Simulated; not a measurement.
# Lattice dynamics of AlH3 (model cell, started as ReO3 type)

Aim: the phonons of AlH3 (model cell, started as ReO3 type) at a cell relaxed beforehand at this level. After the zone centre comes a 4×4×4 q mesh on a 12×12×12 k mesh.

Calculated with an electronic-structure code; DFT PBEsol, scalar-relativistic, plane waves, PAW.

The structure was built from a prototype and need not be the compound's stable phase.

**1. Starting point**

It takes space group Pm-3m (No. 221, cubic). Conventional cell: a = 3.412 Å, b = 3.412 Å, c = 3.412 Å, α = 90.00°, β = 90.00°, γ = 90.00°. Nearest to Al lie 6 H at 1.71 Å. Nearest to H lie 2 Al at 1.71 Å. Farther neighbours are not listed.

**2. Zone-centre response**

The cell comes from relaxations at this level that are not shown. The zone centre comes first: it holds the modes that light can see, as far as symmetry allows. The response to a homogeneous field gives the Born charges and the dielectric tensor, and its change with displacement the Raman tensors.

The input, input.yaml:

```yaml
crystal:
  lattice:
    - [3.4120061138, 0.0, 0.0]
    - [0.0, 3.4120061138, 0.0]
    - [0.0, 0.0, 3.4120061138]
  atoms:
    - { symbol: Al, position: [0.0, 0.0, 0.0] }
    - { symbol: H, position: [0.5, 0.0, 0.0] }
    - { symbol: H, position: [0.0, 0.5, 0.0] }
    - { symbol: H, position: [0.0, 0.0, 0.5] }
kpoints:
  mp_grid: { grid: [12, 12, 12] }
hamiltonian:
  xc: pbesol
scf:
  occupations: { method: fixed }
output:
  eigenvalues: true
phonons:
  method: dfpt
  dielectric: true
  rigid_motions: translations
  raman: true
```

Launch:

```console
$ dft run input.yaml --threads 4 --pin off --max-ram 7168MiB --backend cpu --events-out ev --progress --plain --runs-dir out
```

Numbers of over 12 decimals in the logs are rounded to 6 here.

Output:

```text
Engine: dft, aarch64-unknown-linux-gnu
Pseudopotentials: kind: paw
Pseudopotential: Al, paw, valence charge 3, recommended cutoff 420 eV (normal), Al.paw
Pseudopotential: H, paw, valence charge 1, recommended cutoff 420 eV (normal), H.paw
Functional definition: PBEsol
  exchange = pbesol_x
  correlation = pbesol_c
Crystal: 4 atoms, lattice volume = 39.722 Å³
Basis set: ecut = 420 eV, 751 PW (Γ), exchange–correlation on 48×48×48 points (8 copies of the dense FFT grid, shifted against one another)
Bands: 7, of which v1, the nominal top of the filled ones, is band 3 counted from 1 (2 counted from 0)
Symmetry: 48 space group operations
k-points: 518 of 1728 (irreducible under 2 space group operations, time reversal used)
Non-local potential: Al, projectors of the file, l = 0: 2, l = 1: 2, l = 2: 1
Non-local potential: H, projectors of the file, l = 0: 2, l = 1: 1
PAW form: soft (Blöchl's): semilocal exchange-correlation on the pseudo side does not see the compensation charge
PAW frozen core: Al, regenerated for the run's functional, and the local potential with it (the file was generated under x = pbe(κ = 0.804, μ = 0.219515), c = pbe(β = 0.066725))
PAW one-centre angular grid: Al, 110 points (default); XC on 64 Gauss nodes
PAW one-centre angular grid: H, 110 points (default); XC on 64 Gauss nodes
Initial density: superposition of atomic densities (neutral atoms: chi_scale 0, normalization atom), corrected by the library's trained network
Initial wavefunctions: pseudopotential atomic-orbital guess
Functional: x = pbesol(κ = 0.804, μ = 0.123457), c = pbesol(β = 0.046)
SCF iter   1: F=—  HF=-571.346051 eV  |F-HF|=—  |Δ(HF+E_count)|=         —  Δρ=7.59e-3  dr2=1.52e-2  ethr=1.77e-3  ⟨swp⟩=4.3  Hψ=26780  notcnv=0  defer=861
preconditioner: auto → none  [insulator: Δε(μ)=0.405 eV  Ē_g=10.793 eV  n_scr=6 (ndim 8)  ℏωp=14.4 eV  f_vac=0.013  ε∞_Penn≈2.8]
SCF iter   2: F=—  HF=-571.342029 eV  |F-HF|=—  |Δ(HF+E_count)|=   4.02e-3  Δρ=2.56e-3  dr2=1.71e-3  ethr=2.53e-4  ⟨swp⟩=1.9  Hψ=8608  notcnv=0  defer=862
SCF iter   3: F=—  HF=-571.341690 eV  |F-HF|=—  |Δ(HF+E_count)|=   3.39e-4  Δρ=1.52e-4  dr2=5.71e-6  ethr=2.86e-5  ⟨swp⟩=3.0  Hψ=6223  notcnv=0  defer=1029
SCF iter   4: F=—  HF=-571.341704 eV  |F-HF|=—  |Δ(HF+E_count)|=   1.45e-5  Δρ=2.80e-5  dr2=1.82e-7  ethr=9.51e-8  ⟨swp⟩=2.1  Hψ=5771  notcnv=0  defer=233
SCF iter   5: F=—  HF=-571.341705 eV  |F-HF|=—  |Δ(HF+E_count)|=   8.29e-7  Δρ=2.14e-6  dr2=1.57e-9  ethr=3.03e-9  ⟨swp⟩=2.1  Hψ=5135  notcnv=0
SCF iter   6: F=-571.341705 eV  HF=-571.341705 eV  |F-HF|=6.71e-12  |Δ(HF+E_count)|=   4.88e-9  Δρ=2.94e-7  dr2=3.43e-11  ethr=1.67e-12  ⟨swp⟩=8.8  Hψ=22497  notcnv=0
SCF 1 converged in 6 iterations: F = -571.341705 eV  dr2 = 3.43e-11
  greatest PAW one-centre occupation: 0.389 electrons in one spin orbital (limit 2), on the Al atom at site 0 (counted from 0), in its partial waves of l = 0
DFPT response loops at Γ: preconditioner auto → none (the input reference at scf.mixing.eps_inf says where Resta's filter doesn't serve); β = 0.50; Broyden in place of MSR1
── the response to a field inside a basis, on 12×12×12 k-points: an SCF that follows is theirs, and a resumed run solves both again ──
Bands: 4, of which v1, the nominal top of the filled ones, is band 3 counted from 1 (2 counted from 0)
k-points: 56 of 1728
Initial density: handed on by an earlier stage of this run
Initial wavefunctions: pseudopotential atomic-orbital guess (no wavefunctions were taken with the density)
Eigensolver: Dense (56 Hₖ)
SCF iter   1: F=—  HF=-571.342731 eV  |F-HF|=—  |Δ(HF+E_count)|=         —  Δρ=2.67e-4  dr2=4.28e-6  ethr=1.00e-1
preconditioner: auto → none  [insulator: Δε(μ)=0.847 eV  Ē_g=8.165 eV  n_scr=6 (ndim 8)  ℏωp=14.4 eV  f_vac=0.019  ε∞_Penn≈4.1]
SCF iter   2: F=—  HF=-571.342736 eV  |F-HF|=—  |Δ(HF+E_count)|=   5.02e-6  Δρ=1.34e-4  dr2=1.05e-6  ethr=7.13e-8
SCF iter   3: F=—  HF=-571.342738 eV  |F-HF|=—  |Δ(HF+E_count)|=   1.92e-6  Δρ=4.28e-6  dr2=2.05e-9  ethr=1.74e-8
SCF iter   4: F=-571.342738 eV  HF=-571.342738 eV  |F-HF|=1.35e-11  |Δ(HF+E_count)|=   2.87e-9  Δρ=1.30e-7  dr2=4.57e-12  ethr=3.41e-11
SCF 1 converged in 4 iterations: F = -571.342738 eV  dr2 = 4.57e-12
DFPT response loops at Γ: mixed as the last ones told, above
DFPT response loops at Γ: mixed as the last ones told, above
DFPT response loops at Γ: mixed as the last ones told, above
SCF converged after 6 iterations
Free energy (F): -571.341705 eV
Harris-Foulkes:  -571.341705 eV  (|F-HF|=6.71e-12)
Internal energy: -571.341705 eV  (E = F + TS)
E sigma→0 (E₀):  -571.341705 eV
Fermi energy:    0.728613 eV
--- Per-component energies (eV) ---
  E_band       = -18.598066
  E_kinetic    = 65.496362
  E_local      = -63.036785  (includes V_loc(G=0)·N_el)
  E_nonlocal   = 14.156225
  E_hartree    = 17.013535
  E_xc         = -65.917776
  E_vxc        = -63.728521  (∫ρ·V_xc dr)
  E_paw        = -456.203927  (= ΣΔE_a)
  E_vpaw       = -5.508182  (= ΣTr[D̂ρ^β])
  E_aug_tail   = -0.004236  (compensation charges beyond the density's cutoff)
  E_ewald      = -82.864241
  E_core_change = 0.019139  (= ΣΔE_core)
  E_smearing   = -0.000000  (= −TS)
  E_closure    = 0.000000  (closes the sum)
  Σ components = -571.341705   (vs F -571.341705, Δ=0.00e0)
--- Band table (eV; the first three rows and the last of 518) ---
  k-point 0: bands = ["-8.0823", "0.3638", "0.3638", "6.0327", "6.0327", "6.0327", "10.4661"]
  k-point 1: bands = ["-8.0084", "0.0491", "0.3865", "6.0974", "6.0974", "6.2303", "10.7498"]
  k-point 2: bands = ["-7.7901", "-0.7317", "0.4497", "6.2872", "6.2872", "6.7103", "11.5067"]
  k-point 517: bands = ["-2.3970", "-2.3970", "-2.3970", "1.2268", "6.2766", "6.2766", "6.2766"]
--- Phonons (Γ-DFPT): 3 representative perturbations + reference, on 518 of 1728 k-points (Σ response iterations 11) ---
  k mesh reduced under 2 symmetry operations, with k and −k counted as one. Each operation leaves every solved perturbation unchanged. A smaller set is not considered because the run solves the response to a homogeneous field
  ASR residual: 1.583e-4 → 0.000e0 eV/Å²; symmetrization residual: 1.410e-7 eV/Å²
  ASR residual per site (eV/Å²): 1.58e-4 1.16e-4 1.16e-4 1.16e-4
  Γ frequencies (cm⁻¹): 0.00 0.00 0.00 492.27 492.27 492.27 571.66 571.66 571.66 1863.63 1863.63 1863.63
  ε∞ (high-frequency dielectric tensor):
        4.055803     0.000000     0.000000
        0.000000     4.055803     0.000000
        0.000000     0.000000     4.055803
  ε⁰ (static dielectric tensor: ions relaxed, cell fixed):
       11.692294     0.000000    -0.000000
        0.000000    11.692294    -0.000000
       -0.000000    -0.000000    11.692294
  ε⁰ − ε∞ (ionic part):
        7.636491     0.000000    -0.000000
        0.000000     7.636491    -0.000000
       -0.000000    -0.000000     7.636491
  softest optical mode at Γ: 492.27 cm⁻¹; the repairs (sum rule, projections) moved no ω² at Γ by more than (5.64 cm⁻¹)²
  Born effective charges Z* (e; rows j = field, columns β = displacement):
    site 0:
         2.79501   -0.00000   -0.00000
         0.00000    2.79501    0.00000
         0.00000   -0.00000    2.79501
    site 1:
        -1.61767   -0.00000    0.00000
        -0.00000   -0.58867    0.00000
         0.00000    0.00000   -0.58867
    site 2:
        -0.58867    0.00000    0.00000
         0.00000   -1.61767    0.00000
         0.00000    0.00000   -0.58867
    site 3:
        -0.58867    0.00000    0.00000
        -0.00000   -0.58867    0.00000
         0.00000    0.00000   -1.61767
  Z* charge neutrality: 2.389e-6 e pre-enforcement
  k-mesh period / interband length: 40.9 Å / 1.80 Å = 22.74 at k = (-0.5000, -0.5000, -0.5000), direct gap 3.624 eV — 14 or more, which is no proof of convergence
  Raman tensors (in the event stream and the table raman_tensors.tsv): an entry may err by 1.2e-3 Å², one of the second-order susceptibility by 1.1e-19 pm/V (basis, points and sum rule); their sum over the sites missed zero by 1.041e-20 Å² ahead of its enforcement
  optical modes at Γ without the LO–TO term, one row a degenerate level:
      ω (cm⁻¹)  modes    IR ((D/Å)²/amu)  static Raman (Å⁴/amu)  depolarisation
        492.27      3            92.5989                 0.0000               —
        571.66      3             0.0000                 0.0000               —
       1863.63      3           154.7096                 0.0000               —
  optical modes at Γ + LO–TO along q̂ = [1.0000, 0.0000, 0.0000]:
      ω (cm⁻¹)  modes    IR ((D/Å)²/amu)  static Raman (Å⁴/amu)  depolarisation
        492.27      2            61.7326                 0.0000               —
        571.66      3             0.0000                 0.0000               —
        757.03      1            19.7931                 0.0000               —
       1863.63      2           103.1397                 0.0000               —
       2057.60      1            62.6430                 0.0000               —
  optical modes at Γ + LO–TO along q̂ = [0.0000, 1.0000, 0.0000]:
      ω (cm⁻¹)  modes    IR ((D/Å)²/amu)  static Raman (Å⁴/amu)  depolarisation
        492.27      2            61.7326                 0.0000               —
        571.66      3             0.0000                 0.0000               —
        757.03      1            19.7931                 0.0000               —
       1863.63      2           103.1397                 0.0000               —
       2057.60      1            62.6430                 0.0000               —
  optical modes at Γ + LO–TO along q̂ = [0.0000, 0.0000, 1.0000]:
      ω (cm⁻¹)  modes    IR ((D/Å)²/amu)  static Raman (Å⁴/amu)  depolarisation
        492.27      2            61.7326                 0.0000               —
        571.66      3             0.0000                 0.0000               —
        757.03      1            19.7931                 0.0000               —
       1863.63      2           103.1397                 0.0000               —
       2057.60      1            62.6430                 0.0000               —
```

The job ended after 24 s (4 threads of Arm Neoverse V2, shared host; peak memory 0.73 GiB; 92 s of CPU time).

Numbers from this step:

```yaml
gap_on_the_k_mesh: 0.4981 eV
volume_per_atom: 9.930 Å³
sum_rule_residual_before_enforcement: 1.58e-4 eV/Å²
miss_of_the_charge_sum_rule: 2.39e-6 e
point_group: m-3m
highest_optical_mode_at_the_zone_centre_no_lo_to_term: 1864 cm⁻¹
lowest_optical_zone_centre_mode: 492.3 cm⁻¹
mean_high_frequency_dielectric_constant: 4.056
largest_born_charge_third_of_the_trace: 2.795 e
mean_static_dielectric_constant: 11.69
top_of_the_zone_centre_spectrum_with_the_field: 2058 cm⁻¹
```

Without the LO-TO term. Patterns of degenerate modes are one choice out of their space. Modes at Γ, with each element's share of the kinetic energy:

| mode | frequency (cm⁻¹) | symmetry | Al % | H % |
| --- | --- | --- | --- | --- |
| 1 | 0.0 | acoustic | 90 | 10 |
| 2 | 0.0 | acoustic | 90 | 10 |
| 3 | 0.0 | acoustic | 90 | 10 |
| 4 | 492.3 | T1u | 8 | 92 |
| 5 | 492.3 | T1u | 8 | 92 |
| 6 | 492.3 | T1u | 8 | 92 |
| 7 | 571.7 | T2u | 0 | 100 |
| 8 | 571.7 | T2u | 0 | 100 |
| 9 | 571.7 | T2u | 0 | 100 |
| 10 | 1863.6 | T1u | 2 | 98 |
| 11 | 1863.6 | T1u | 2 | 98 |
| 12 | 1863.6 | T1u | 2 | 98 |

Displacements in mode 6 (492.3 cm⁻¹), the largest set to 1:
```
Al1  0.01 -0.08  0.07
H2  -0.02  1.00 -0.80
H3  -0.09  0.20 -0.80
H4  -0.09  1.00 -0.16
```

Displacements in mode 10 (1863.6 cm⁻¹), the largest set to 1:
```
Al1  0.00 -0.03  0.00
H2   0.00 -0.13  0.00
H3   0.00  1.00  0.00
H4   0.00 -0.13  0.01
```

Optical modes at the zone centre, without and with the macroscopic field of the longitudinal modes; each column is sorted by frequency, so a row need not hold one and the same mode. Modes with and without the field, by row:

| rank among optical modes | no field (cm⁻¹) | q along (1, 0, 0) (cm⁻¹) |
| --- | --- | --- |
| 1 | 492.3 | 492.3 |
| 2 | 492.3 | 492.3 |
| 3 | 492.3 | 571.7 |
| 4 | 571.7 | 571.7 |
| 5 | 571.7 | 571.7 |
| 6 | 571.7 | 757 |
| 7 | 1864 | 1864 |
| 8 | 1864 | 1864 |
| 9 | 1864 | 2058 |

Born charge (rows field, columns displacement) (e), principal values of the symmetric part by kind of site:

| atom | atoms with these values | low | middle | high | mean |
| --- | --- | --- | --- | --- | --- |
| Al1 | 1 | 2.79 | 2.79 | 2.79 | 2.79 |
| H2 | 3 | -1.62 | -0.59 | -0.59 | -0.93 |

In full for Al1:

```
2.79 0.00 0.00
0.00 2.79 0.00
0.00 0.00 2.79
```

High-frequency dielectric tensor:

```
4.06 0.00 0.00
0.00 4.06 0.00
0.00 0.00 4.06
```

Static dielectric tensor (ions relaxed, fixed cell):

```
11.69  0.00  0.00
 0.00 11.69  0.00
 0.00  0.00 11.69
```

Transverse modes. Infrared lines, with heights relative to the strongest:

| position (cm⁻¹) | label | relative intensity |
| --- | --- | --- |
| 492 | T1u | 60 |
| 572 | T2u | 0.0 |
| 1864 | T1u | 100 |

Before it was imposed, the acoustic sum rule was missed by 1.6e-4 eV/Å² and the charge sum rule by 2.4e-6 e. Small misses are needed for a sound result but don't prove that mesh and cutoff are converged. The lowest optical mode is real, 492 cm⁻¹.

(Part 1 of 2 ends here.)

[Logs are printed without paths, hosts, clocks, repeated set-up lines and the standing remarks that a program may print on its own settings, such as how far it seeks lower states.]

[Hosts, paths, dates, database ids (printed as entryN), source tags and the programs' standing remarks are cut or masked in the printed files.]
